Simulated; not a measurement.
# Quasiparticle gap of GaAs (honeycomb monolayer), part 2 of 2

Wanted: the fundamental gap of GaAs (honeycomb monolayer) with a many-body correction, and what it costs.

PBE, then G0W0 on it, plane waves, PAW. Known limits of the many-body steps: not at the basis limit; coarse mesh for a sheet; no spin-orbit coupling.

So far. Step 2 (Bands along the symmetry lines): The gap is indirect, with the least direct gap 0.12 eV higher.

### 3. One-shot GW

G0W0 replaces the xc potential by the self-energy, built once from these orbitals. Only a window of levels is corrected, while the sums run over the empty bands that the input names. This step takes PAW set soft_1 files.

This step: G0W0 on PBE, plane waves, PAW; PAW set soft_1.

Contents of input.yaml:

```yaml
crystal:
  lattice:
    - [4.0434596899, 0.0, 0.0]
    - [-2.021729845, 3.5017388106, 0.0]
    - [0.0, 0.0, 24.4]
  atoms:
    - { symbol: Ga, position: [0.3333333333, 0.6666666667, 0.4880720305] }
    - { symbol: As, position: [0.6666666667, 0.3333333333, 0.5119279695] }
  periodic: [true, true, false]
kpoints:
  mp_grid: { grid: [6, 6, 1] }
hamiltonian:
  xc: pbe
  pseudopotentials: { kind: paw, paw: { folder: soft_1 } }
scf:
  occupations: { method: fixed }
  convergence: { dr2_threshold: 1.0e-10 }
gw:
  n_empty_bands: 669
  ecut_chi: 90.0
  qp_bands: [v2, c2]
  qp_kpoints: band_edges
  screening: { model: contour_deformation }
```

Launch:

```bash
$ dft run input.yaml --threads 4 --pin off --max-ram 17510MiB --backend cpu --events-out ev --progress --plain --runs-dir out
```

Numbers of over 12 decimals in the logs are rounded to 6 here.

Log:

```text
[...]
Crystal: 2 atoms, lattice volume = 345.483 Å³
Basis set: ecut = 420 eV, 6789 PW (Γ)
Bands: 18, of which v1, the nominal top of the filled ones, is band 14 counted from 1 (13 counted from 0)
Symmetry: 6 space group operations
[...]
k-points: 7 of 36 (time reversal used)
[...]
SCF iter   1: F=—  HF=-8639.341143 eV  |F-HF|=—  |Δ(HF+E_count)|=         —  Δρ=1.44e-2  dr2=1.22e0  ethr=3.10e-3  ⟨swp⟩=5.7  Hψ=611  notcnv=0  defer=12
[...]
SCF iter  12: F=-8639.050282 eV  HF=-8639.050282 eV  |F-HF|=3.27e-11  |Δ(HF+E_count)|=  2.36e-11  Δρ=1.20e-8  dr2=1.41e-12  ethr=1.00e-12  ⟨swp⟩=10.6  Hψ=595  notcnv=0
SCF 1 converged in 12 iterations: F = -8639.050282 eV  dr2 = 1.41e-12
[...]
NSCF: frozen V_eff on 7 k-points
G₀W₀ screening: q 1/7
[... further progress lines ...]
SCF converged after 12 iterations
Free energy (F): -8639.050282 eV
[...]
Internal energy: -8639.050282 eV  (E = F + TS)
E sigma→0 (E₀):  -8639.050282 eV
Fermi energy:    -5.178375 eV
[...]
--- Band table (eV; the first three rows and the last of 7) ---
  k-point 0: bands = [... 10 lower, -16.2669, -7.6550, -5.2972, -5.2972, -4.0554, -1.7757 (-1.7758°), -0.2220, -0.1556]
  k-point 1: bands = [... 10 lower, -16.0136, -8.1128, -6.6628, -5.7497, -2.6767, -1.5716 (-1.5716°), -0.2181, 0.1213]
  k-point 2: bands = [... 10 lower, -15.3526, -10.0414, -6.4218, -6.2425, -2.9234, -1.9824, 0.2694, 1.1022]
  k-point 6: bands = [... 10 lower, -14.6041, -11.0865, -8.2995, -5.1784, -3.3599, 0.2691, 1.3042, 1.9689]
  ° read free of the cell's end (the report's vacuum.weakly_bound_levels)
--- G₀W₀: contour deformation, 7 samples at zero and on the imaginary axis and 3 off it, 36 q-points, 669 empty bands' worth ---
  eigenvalues of the whole cell's RPA ε∞ on this k-mesh (on a slab, of 1 + 4πα/V) = 1.1209, 4.7748, 4.7748; static W/v taken at q = 0 is 0.453060
  bands read: the sum over 683 bands ends inside a degenerate multiplet in 1 slot, whose members it reads at an even weight; the widest, k=0: bands 683 to 684 (counted from 1) at 1/2 each
  gw.qp_kpoints: band_edges: 6 of 7 stored k-points solved, in 1 pass; an edge of the gap read off the rows below is read off those points alone
    valence top: of the k-points left out ik 4 came nearest to being solved in a further pass, in band 14 (counted from 1, as in the quasiparticle table): it holds the edge there only if its correction is more favourable than any solved in that band by at least 1.212 eV; those differ by 0.020 eV
    conduction bottom: of the k-points left out ik 4 came nearest to being solved in a further pass, in band 15 (counted from 1, as in the quasiparticle table): it holds the edge there only if its correction is more favourable than any solved in that band by at least 1.593 eV; those differ by 0.231 eV
    ik  band        ε_KS         Σx   Σc(E_QP)       V_xc       Z   E_QP_lin       E_QP  E_QP is
     0    13     -5.2972   -16.6682     1.2032   -14.8962  0.6818    -5.8948    -5.8661  root
     0    14     -5.2972   -16.6682     1.2032   -14.8962  0.6818    -5.8948    -5.8661  root
     0    15     -4.0554   -10.4245    -3.2229   -14.0950  0.6960    -3.5926    -3.6079  root
     0    16     -1.7757    -3.4024    -2.6967    -6.2098  0.7202    -1.6642    -1.6651  root
     1    13     -6.6628   -14.0435     1.8574   -11.6040  0.6309    -7.2796    -7.2448  root
     1    14     -5.7497   -16.3185     1.3471   -14.3929  0.6755    -6.3584    -6.3283  root
     1    15     -2.6767    -9.4208    -3.4567   -13.2427  0.6781    -2.3003    -2.3114  root
     1    16     -1.5716    -4.6347    -3.1041    -7.9062  0.6979    -1.4021    -1.4042  root
     2    13     -6.4218   -16.0326     1.6401   -13.8047  0.6639    -7.0445    -7.0095  root
     2    14     -6.2425   -13.4530     1.6761   -11.1994  0.6385    -6.8570    -6.8199  root
     2    15     -2.9234    -8.4961    -3.4405   -12.2517  0.6796    -2.6007    -2.6084  root
     2    16     -1.9824    -6.2483    -3.6156   -10.0703  0.6711    -1.7727    -1.7761  root
     3    13     -6.6929   -15.9464     1.7637   -13.5945  0.6581    -7.3171    -7.2811  root
     3    14     -5.6807   -13.7719     1.3404   -11.8731  0.6539    -6.2684    -6.2391  root
     3    15     -3.4230    -7.8984    -3.1428   -11.2852  0.6822    -3.1749    -3.1791  root
     3    16     -2.4827    -6.6541    -3.5603   -10.4458  0.6929    -2.2474    -2.2514  root
     5    13     -7.5535   -15.3538     2.0800   -12.7088  0.6303    -8.1529    -8.1185  root
     5    14     -5.6212   -13.6577     1.3347   -11.7506  0.6551    -6.2244    -6.1935  root
     5    15     -3.0439    -7.2984    -3.2978   -10.8235  0.6732    -2.8128    -2.8166  root
     5    16     -1.0022    -7.7694    -4.0164   -12.0757  0.6624    -0.7047    -0.7123  root
     6    13     -8.2995   -15.1015     2.5070   -12.0496  0.6143    -8.8852    -8.8444  root
     6    14     -5.1784   -14.1140     1.1870   -12.3656  0.6613    -5.7683    -5.7398  root
     6    15     -3.3599    -6.7682    -3.2794   -10.2643  0.6792    -3.1398    -3.1432  root
     6    16      0.2691    -3.8286    -3.4634    -7.3596  0.6948     0.3370     0.3366  root
```

Wall time 9.1 min (4 threads of Arm Neoverse V1, shared host); peak memory 8 GiB; 35 min of CPU time.

Numbers from this step:

* bands summed: 683
* plane waves in the screening matrix: 679
* q-points in the mesh: 36
* G0W0 gap on the mesh: 2.132 eV
* k of the valence top: 0.3333, 0.3333, 0
* k of the conduction bottom: 0, 0, 0
* starting gap on the mesh: 1.123 eV
* Z at the valence top: 0.6613
* Z at the conduction bottom: 0.6960
* least direct G0W0 gap on the computed points: 2.258 eV

The gap on the mesh goes from 1.12 eV to 2.13 eV, a correction of +1.01 eV. Between the two edge states, bare exchange in place of the xc potential would open the gap by 5.42 eV, and correlation takes back 4.41 eV.

Limits: finite bands, cutoff and mesh; coarse mesh for a sheet; no spin-orbit coupling. v1 is the top filled band, c1 the lowest empty one. Levels before and after the correction, in eV, zero at the valence-band top of each column:

```tsv
	conduction bottom	valence top
Kohn-Sham	1.12	0.00
G0W0	2.13	0.00
```

```tsv
	level	occupation	energy (eV)
Kohn-Sham	Γ v2-v1	2	-0.119
Kohn-Sham	Γ c1	0	1.123
Kohn-Sham	Γ c2	0	3.403
Kohn-Sham	(0.333 0.333 0) v2	2	-3.121
Kohn-Sham	(0.333 0.333 0) v1	2	0.000
Kohn-Sham	(0.333 0.333 0) c1	0	1.818
Kohn-Sham	(0.333 0.333 0) c2	0	5.447
G0W0	Γ v2-v1	2	-0.126
G0W0	Γ c1	0	2.132
G0W0	Γ c2	0	4.075
G0W0	(0.333 0.333 0) v2	2	-3.105
G0W0	(0.333 0.333 0) v1	2	0.000
G0W0	(0.333 0.333 0) c1	0	2.597
G0W0	(0.333 0.333 0) c2	0	6.076
```

The parts of the quasiparticle energy at the two band edges (eV; QP = start + Σx + Σc − Vxc):

```tsv
run	edge	start	Σx	Σc	Vxc	Z	QP
G0W0	valence top	-5.18	-14.11	1.19	-12.37	0.66	-5.74
G0W0	conduction bottom	-4.06	-10.42	-3.22	-14.10	0.70	-3.61
```

### 4. What spin-orbit coupling does to the gap

The many-body steps leave out spin-orbit coupling, so its effect is taken from a two-component run, with twice the bands.

This step: DFT, PBE with spin-orbit coupling, plane waves, PAW; PAW set soft_1.

Contents of input.yaml:

```yaml
crystal:
  lattice:
    - [4.0434596899, 0.0, 0.0]
    - [-2.021729845, 3.5017388106, 0.0]
    - [0.0, 0.0, 24.4]
  atoms:
    - { symbol: Ga, position: [0.3333333333, 0.6666666667, 0.4880720305] }
    - { symbol: As, position: [0.6666666667, 0.3333333333, 0.5119279695] }
  periodic: [true, true, false]
kpoints:
  mp_grid: { grid: [6, 6, 1] }
  band_path:
    path:
      - [0, 0, 0]
      - [0.5, 0, 0]
      - [0.3333333333333, 0.3333333333333, 0]
      - [0, 0, 0]
    npoints: 10
hamiltonian:
  xc: pbe
  pseudopotentials: { kind: paw_fr, paw: { folder: soft_1 } }
scf:
  occupations: { method: fermi_dirac, width: 0.02 }
  n_extra_bands: 8
magnetization:
  noncollinear: true
  spin_orbit: true
output:
  eigenvalues: true
```

Log:

```text
[...]
non-collinear run that drives no moment, with spin-orbit: no starting moment large enough to seed its density (crystal.atoms[].spin), no starting occupations that ask for one, no magnetisation constraint and no magnetic field, so the semilocal B_xc is pinned to zero
Crystal: 2 atoms, lattice volume = 345.483 Å³
Basis set: ecut = 420 eV, 6789 PW (Γ)
Bands: 36, of which v1, the nominal top of the filled ones, is band 28 counted from 1 (27 counted from 0)
Symmetry: 6 space group operations + 6 with time reversal
[...]
k-points: 7 of 36 (time reversal used)
Projection manifold: j_resolved (fully-relativistic pseudo-atomic orbitals)
[...]
SCF iter   1: F=—  HF=-8639.548376 eV  |F-HF|=—  |Δ(HF+E_count)|=         —  Δρ=1.44e-2  dr2=1.22e0  dr2_m=0.00e0 (ungated)  ethr=3.10e-3  |M|=0.00e0 ∫|m|=0.00e0 μB  |m|>n=0.0e0 m-floor=0.0e0 τ_xc=0.0e0  β_m=0.30  ⟨swp⟩=13.6  Hψ=1755  notcnv=0
[...]
spin=Noncollinear: Resta preconditioning applied to the charge; magnetization (m_x, m_y, m_z) channels mix plain (no charge-response kernel on spin).
SCF iter   2: F=—  HF=-8639.300419 eV  |F-HF|=—  |Δ(HF+E_count)|=   2.48e-1  Δρ=8.70e-3  dr2=2.71e-1  dr2_m=0.00e0 (ungated)  ethr=3.10e-3  |M|=0.00e0 ∫|m|=0.00e0 μB  |m|>n=0.0e0 m-floor=0.0e0 τ_xc=0.0e0  β_m=0.38  ⟨swp⟩=3.1  Hψ=386  notcnv=0  defer=26
[...]
SCF iter   9: F=-8639.258001 eV  HF=-8639.258001 eV  |F-HF|=1.36e-8  |Δ(HF+E_count)|=   6.67e-8  Δρ=1.61e-6  dr2=8.17e-9  dr2_m=0.00e0 (ungated)  ethr=3.57e-10  |M|=0.00e0 ∫|m|=0.00e0 μB  |m|>n=0.0e0 m-floor=0.0e0 τ_xc=0.0e0  ⟨swp⟩=19.9  Hψ=1595  notcnv=0
SCF 1 converged in 9 iterations: F = -8639.258001 eV  dr2 = 8.17e-9
[...]
SCF converged after 9 iterations
Magnetization: |M| = 0.0000 μB,  M = (+0.0000, +0.0000, +0.0000) μB
Absolute magnetization: 0.0000 μB (∫|m|)
  site 0: m = (+0.0000, +0.0000, +0.0000) μB, |m| = 0.0000 μB  (R = 0.99 Å)
  site 1: m = (+0.0000, +0.0000, +0.0000) μB, |m| = 0.0000 μB  (R = 0.99 Å)
Free energy (F): -8639.258001 eV
[...]
Internal energy: -8639.258001 eV  (E = F + TS)
E sigma→0 (E₀):  -8639.258001 eV
Fermi energy:    -4.606276 eV
[...]
--- Band table (eV; the first three rows and the last of 7) ---
  k-point 0: bands = [... 24 lower, -5.4087, -5.4087, -5.1917, -5.1917, -4.0529, -4.0529, -1.7742 (-1.7742°), -1.7742 (-1.7742°), ... 4 higher]
  k-point 1: bands = [... 24 lower, -6.7118, -6.6253, -5.7524, -5.7450, -2.7211, -2.6321, -1.5835 (-1.5835°), -1.5589 (-1.5589°), ... 4 higher]
  k-point 2: bands = [... 24 lower, -6.4491, -6.4302, -6.2369, -6.2207, -2.9466, -2.9002, -1.9828, -1.9815, ... 4 higher]
  k-point 6: bands = [... 24 lower, -8.3346, -8.2701, -5.1863, -5.1723, -3.3778, -3.3441, 0.2644, 0.2746, ... 4 higher]
  ° read free of the cell's end (the report's vacuum.weakly_bound_levels)
```

Wall time 19 s (4 threads); peak memory 1.3 GiB.

Numbers from this step:

| Property | Result |
| --- | --- |
| filled bands | 28 |
| gap | 1.119 eV |
| valence top at | K |
| conduction bottom at | Γ |
| least direct gap | 1.139 eV |
| cell height | 24.4 Å |
| thickness between outer atoms | 0.5821 Å |
| ionisation potential (top face) | 5.549 eV |
| electron affinity (top face) | 4.430 eV |

The gap is that of PBE.

With spin-orbit coupling the PBE gap goes from 1.123 eV to 1.119 eV, a change of −0.004 eV, read at the same corners and edge points and on the mesh. Added to the G0W0 gap, 2.132 eV, it gives 2.128 eV.

### 5. Summary of results

* PBE gap: 1.12 eV, indirect
* G0W0 gap on the mesh: 2.13 eV, from k = (0.333, 0.333, 0.000) to k = Γ
* with the spin-orbit change: 2.13 eV
* GW settings: 6×6×1 mesh, 669 empty bands, screening to 90 eV, PAW set soft_1 files
* known limits: not at the basis limit; coarse mesh for a sheet

**Reading.** G0W0 changes the gap by +1.01 eV, from 1.12 eV to 2.13 eV on the mesh: the valence edge shifts by −0.56 eV and the conduction edge by +0.45 eV on the run's own scale; in a sheet such absolute shifts are far from their band limit. Z is 0.66 and 0.70 at the edges. The GW step took 9.1 min, about 161 times the 3.4 s of the PBE step. Bands and cutoff are finite, so the gap is not at the basis limit. The miss can reach some tenths of an eV and take either sign; the mesh is an error of its own. The mesh in the plane is coarse for a sheet; gap and any exciton binding can still move on denser ones.

[Paths, hosts, dates, memory and timing lines, banners, echoed tables and standing remarks are left out of the program output.]

[Logs are printed without paths, hosts, clocks, repeated set-up lines and the standing remarks that a program may print on its own settings, such as how far it seeks lower states.]

[Runs of the session that timed out or met a known fault of the program may be left out.]

[Cells called generated may have been cut or substituted from an entry of the Crystallography Open Database or the Materials Project.]

[Hosts, paths, dates, database ids (printed as entryN), source tags and the programs' standing remarks are cut or masked in the printed files.]
